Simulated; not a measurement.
# Ionisation potential and electron affinity of Ge5F2 (fluorine-terminated (110) film, 5 layers)

Aim: where the band edges of Ge5F2 (fluorine-terminated (110) film, 5 layers) lie below the vacuum, level by level.

Program: an electronic-structure code. Level of theory: density functionals and G0W0, plane waves, PAW, Coulomb interaction cut off across the vacuum. Results are calculated unless marked as measured.

Report form: the programs' logs are mostly left out.

## Step 1: The structure

The cell holds 14 atoms: 10 Ge and 4 F. Cell: a = 4.001 Å, b = 5.658 Å, c = 44.800 Å, α = 90.0°, β = 90.0°, γ = 90.0°. It derives from Ge. Vacuum lies along c.

The structure was relaxed with PBEsol (ions only). The runs that relaxed it are not among those shown. The Coulomb interaction is cut off across the vacuum.

## Step 2: PBEsol, 6×4×1 mesh

The cheap functional maps the bands first; the places of the edges decide which points the dearer methods must see.

This step: DFT, PBEsol, plane waves, PAW; PAW set soft_1.

The input, input.yaml:

```yaml
crystal:
  lattice:
    - [4.000810168, 0.0, 0.0]
    - [0.0, 5.658, 0.0]
    - [0.0, 0.0, 44.8]
  atoms:
    - { symbol: Ge, position: [0.0, 0.0034739222, 0.4107775823] }
    - { symbol: Ge, position: [0.0, 0.7500228169, 0.4553454924] }
    - { symbol: Ge, position: [0.5, 0.4999771831, 0.4553454924] }
    - { symbol: Ge, position: [0.5, 0.2465260778, 0.4107775823] }
    - { symbol: Ge, position: [0.0, 0.0002228646, 0.5] }
    - { symbol: Ge, position: [0.0, 0.7500228169, 0.5446545076] }
    - { symbol: Ge, position: [0.5, 0.4999771831, 0.5446545076] }
    - { symbol: Ge, position: [0.5, 0.2497771354, 0.5] }
    - { symbol: Ge, position: [0.0, 0.0034739222, 0.5892224177] }
    - { symbol: Ge, position: [0.5, 0.2465260778, 0.5892224177] }
    - { symbol: F, position: [0.0, 0.8185065345, 0.3796490739] }
    - { symbol: F, position: [0.5, 0.4314934655, 0.3796490739] }
    - { symbol: F, position: [0.0, 0.8185065345, 0.6203509261] }
    - { symbol: F, position: [0.5, 0.4314934655, 0.6203509261] }
  periodic: [true, true, false]
kpoints:
  mp_grid: { grid: [6, 4, 1] }
  band_path:
    path: [[0, 0, 0], [0.5, 0, 0], [0.5, 0.5, 0], [0, 0.5, 0], [0, 0, 0]]
    npoints: 10
hamiltonian:
  xc: pbesol
  pseudopotentials: { kind: paw, paw: { folder: soft_1 }, xc_functional: pbe }
scf:
  occupations: { method: fermi_dirac, width: 0.02 }
  n_extra_bands: 8
output:
  eigenvalues: true
  forces: true
  stress: true
  write_density: true
  write_potential: true
  elf: true
  volumetric_format: npy
```

Launch:

```
$ dft run input.yaml --threads 3 --pin off --max-ram 92160MiB --backend cuda --events-out ev --progress --plain --runs-dir out --devices 1 --max-vram 13GiB
```

Run time: 12 s. Hardware: 1 × NVIDIA H100 80GB HBM3 (shared by 6 runs) with 3 threads of AMD EPYC 7R13 (Zen 3), shared host; peak memory 1.6 GiB; 16 s of CPU time.

Numbers from this step:

```
filled bands                    : 84
gap                             : 0.5503 eV
valence top at                  : Γ
conduction bottom at            : k = (0.000, 0.100, 0.000)
least direct gap                : 0.5655 eV
cell height                     : 44.8 Å
thickness between outer atoms   : 10.78 Å
ionisation potential (top face) : 6.745 eV
electron affinity (top face)    : 6.194 eV
```

The gap is indirect, with the least direct gap 0.015 eV higher.

The planar mean of the electrostatic potential energy by height above the sheet's middle:

```tsv
height above the sheet's middle (Å)	planar mean of the electrostatic potential energy (eV)
-8.0	-6.0e-4
-7.5	-0.00369
-7.0	-0.0234
-6.5	-0.178
-6.0	-1.78
-5.5	-6.74
-5.0	-7.36
-4.5	-9.42
-4.0	-11.3
-3.5	-10.2
-3.0	-7.32
-2.5	-10.2
-2.0	-11.5
-1.5	-10.2
-1.0	-7.26
-0.5	-10.1
0.0	-11.5
0.5	-10.1
1.0	-7.26
1.5	-10.2
2.0	-11.5
2.5	-10.2
3.0	-7.32
3.5	-10.2
4.0	-11.3
4.5	-9.42
5.0	-7.36
5.5	-6.74
6.0	-1.78
6.5	-0.178
7.0	-0.0234
7.5	-0.00369
8.0	-6.0e-4
```

## Step 3: HSE06, 6×4×1 mesh

The screened hybrid is the usual rung above semilocal functionals: a quarter of exact exchange, cut off beyond a few ångström.

This step: DFT, HSE06, plane waves, PAW; PAW set soft_1.

Edit input.yaml of step 2 so:

```diff
@@ -24,9 +24,14 @@
   band_path:
-    path: [[0, 0, 0], [0.5, 0, 0], [0.5, 0.5, 0], [0, 0.5, 0], [0, 0, 0]]
-    npoints: 10
+    path:
+      - [0.0, 0.0, 0.0]
+      - [0.5, 0.0, 0.0]
+      - [0.5, 0.5, 0.0]
+      - [0.0, 0.5, 0.0]
+      - [0.0, 0.1, 0.0]
+    npoints: 1
 hamiltonian:
-  xc: pbesol
-  pseudopotentials: { kind: paw, paw: { folder: soft_1 }, xc_functional: pbe }
+  xc: hse06
+  pseudopotentials: { kind: paw, paw: { folder: soft_1 } }
 scf:
-  occupations: { method: fermi_dirac, width: 0.02 }
+  occupations: { method: fixed }
   n_extra_bands: 8
@@ -34,7 +39 @@
   eigenvalues: true
-  forces: true
-  stress: true
-  write_density: true
-  write_potential: true
-  elf: true
-  volumetric_format: npy
```

The job ended after 3.4 min (1 × NVIDIA H100 80GB HBM3 (shared by 6 runs) with 3 threads; peak memory 3.9 GiB).

Numbers from this step:

```yaml
gap: 1.302 eV
valence_top_at: Γ
conduction_bottom_at: Y
least_direct_gap: 1.468 eV
cell_height: 44.8 Å
thickness_between_outer_atoms: 10.78 Å
ionisation_potential_top_face: 7.329 eV
electron_affinity_top_face: 6.027 eV
exact_exchange_fraction: 0.25
```

The gap stands +0.75 eV against PBEsol, and the conduction bottom moves to (0.000, 0.500, 0.000).

## Step 4: G0W0@PBEsol, 688 bands, 4×4×1 mesh

Now the one-shot GW correction: screening in the RPA, then the self-energy of the levels asked for. This step takes PAW set soft_1 files.

This step: G0W0 on PBEsol, plane waves, PAW; PAW set soft_1.

Edit input.yaml of step 3 so:

```diff
@@ -22,18 +22,13 @@
 kpoints:
-  mp_grid: { grid: [6, 4, 1] }
-  band_path:
-    path:
-      - [0.0, 0.0, 0.0]
-      - [0.5, 0.0, 0.0]
-      - [0.5, 0.5, 0.0]
-      - [0.0, 0.5, 0.0]
-      - [0.0, 0.1, 0.0]
-    npoints: 1
+  mp_grid: { grid: [4, 4, 1] }
 hamiltonian:
-  xc: hse06
-  pseudopotentials: { kind: paw, paw: { folder: soft_1 } }
+  xc: pbesol
+  pseudopotentials: { kind: paw, paw: { folder: soft_1 }, xc_functional: pbe }
 scf:
   occupations: { method: fixed }
-  n_extra_bands: 8
-output:
-  eigenvalues: true
+gw:
+  n_empty_bands: 604
+  ecut_chi: 41
+  qp_bands: [v4, c4]
+  qp_kpoints: band_edges
+  screening: { model: contour_deformation }
```

Elapsed: 82 s, on 1 × NVIDIA H100 80GB HBM3 (shared by 6 runs) with 3 threads; peak memory 4.1 GiB.

Numbers from this step:

| Item | Value |
| --- | --- |
| bands summed | 688 |
| plane waves in the screening matrix | 571 |
| G0W0 gap on the mesh | 1.002 eV |
| k of the valence top | 0, 0, 0 |
| k of the conduction bottom | 0, 0.25, 0 |
| starting gap on the mesh | 0.5609 eV |
| least direct G0W0 gap on the computed points | 1.174 eV |

The gap on the mesh goes from 0.56 eV to 1.00 eV, a correction of +0.44 eV, though a band edge has moved to another state.

## Step 5: G0W0@PBEsol, 1579 bands, 4×4×1 mesh

Bands and screening cutoff are moved together, since each hides the error of the other.

Edit input.yaml of step 4 so:

```diff
@@ -28,5 +28,6 @@
   occupations: { method: fixed }
+  convergence: { dr2_threshold: 1.0e-10 }
 gw:
-  n_empty_bands: 604
-  ecut_chi: 41
+  n_empty_bands: 1495
+  ecut_chi: 75.0
   qp_bands: [v4, c4]
```

The job ended after 3 min (1 × NVIDIA H100 80GB HBM3 (shared by 6 runs) with 3 threads; peak memory 9.7 GiB; 5 min of CPU time).

Numbers from this step:

- bands summed: 1579
- plane waves in the screening matrix: 1437
- G0W0 gap on the mesh: 1.140 eV
- k of the valence top: 0, 0, 0
- k of the conduction bottom: 0, -0.5, 0
- starting gap on the mesh: 0.5609 eV
- least direct G0W0 gap on the computed points: 1.332 eV

Against the run with 4×4×1 mesh, 604 empty bands, screening to 41 eV, PAW set soft_1 files, the gap moves by +0.14 eV.

## Step 6: Edges on one scale

Energies in eV below the vacuum level of the top face. Times are wall times on 1 × NVIDIA H100 80GB HBM3 (shared by 6 runs) with 3 threads of AMD EPYC 7R13 (Zen 3), shared host, good to a factor of about two.

```tsv
level	mesh	ionisation potential	electron affinity	difference	time
PBEsol	6×4×1	6.74	6.19	0.55	12 s
HSE06	6×4×1	7.33	6.03	1.30	3.4 min
G0W0@PBEsol, 688 bands	4×4×1	6.69	5.69	1.00	82 s
G0W0@PBEsol, 1579 bands	4×4×1	6.98	5.84	1.14	3 min
```

## Step 7: Results

```yaml
pbesol: IP 6.74 eV, EA 6.19 eV
hse06: IP 7.33 eV, EA 6.03 eV
g0w0_pbesol_1579_bands_short_of_the_band_limit: IP 6.98 eV, EA 5.84 eV
estimated_g0w0_limit: IP 7.21 eV, EA 5.96 eV
known_limits: not at the basis limit; coarse mesh for a sheet; no spin-orbit coupling
```

In words: From 688 to 1579 bands the ionisation potential grows by +0.29 eV while the gap changes by +0.14 eV. A line in one over the bands estimates limits of 7.21 eV and 5.96 eV. Absolute G0W0 levels, the valence edge above all, usually converge more slowly with bands than the gap, and all values hold for this one mesh. In a film the band edges may be surface states, so its gap need not approach the bulk's. At these cutoffs the gaps of films stand short of the band limit, often by tenths of an eV, while the trend with thickness is less touched. The mesh in the plane is coarse for a sheet; gap and any exciton binding can still move on denser ones. The many-body steps are scalar-relativistic: spin-orbit coupling is not in them.

[Paths, hosts, dates, memory and timing lines, banners, echoed tables and standing remarks are left out of the program output.]

[Logs are printed without paths, hosts, clocks, repeated set-up lines and the standing remarks that a program may print on its own settings, such as how far it seeks lower states.]

[Runs of the session that timed out or met a known fault of the program may be left out.]

[Cells called generated may have been cut or substituted from an entry of the Crystallography Open Database or the Materials Project.]

[Hosts, paths, dates, database ids (printed as entryN), source tags and the programs' standing remarks are cut or masked in the printed files.]
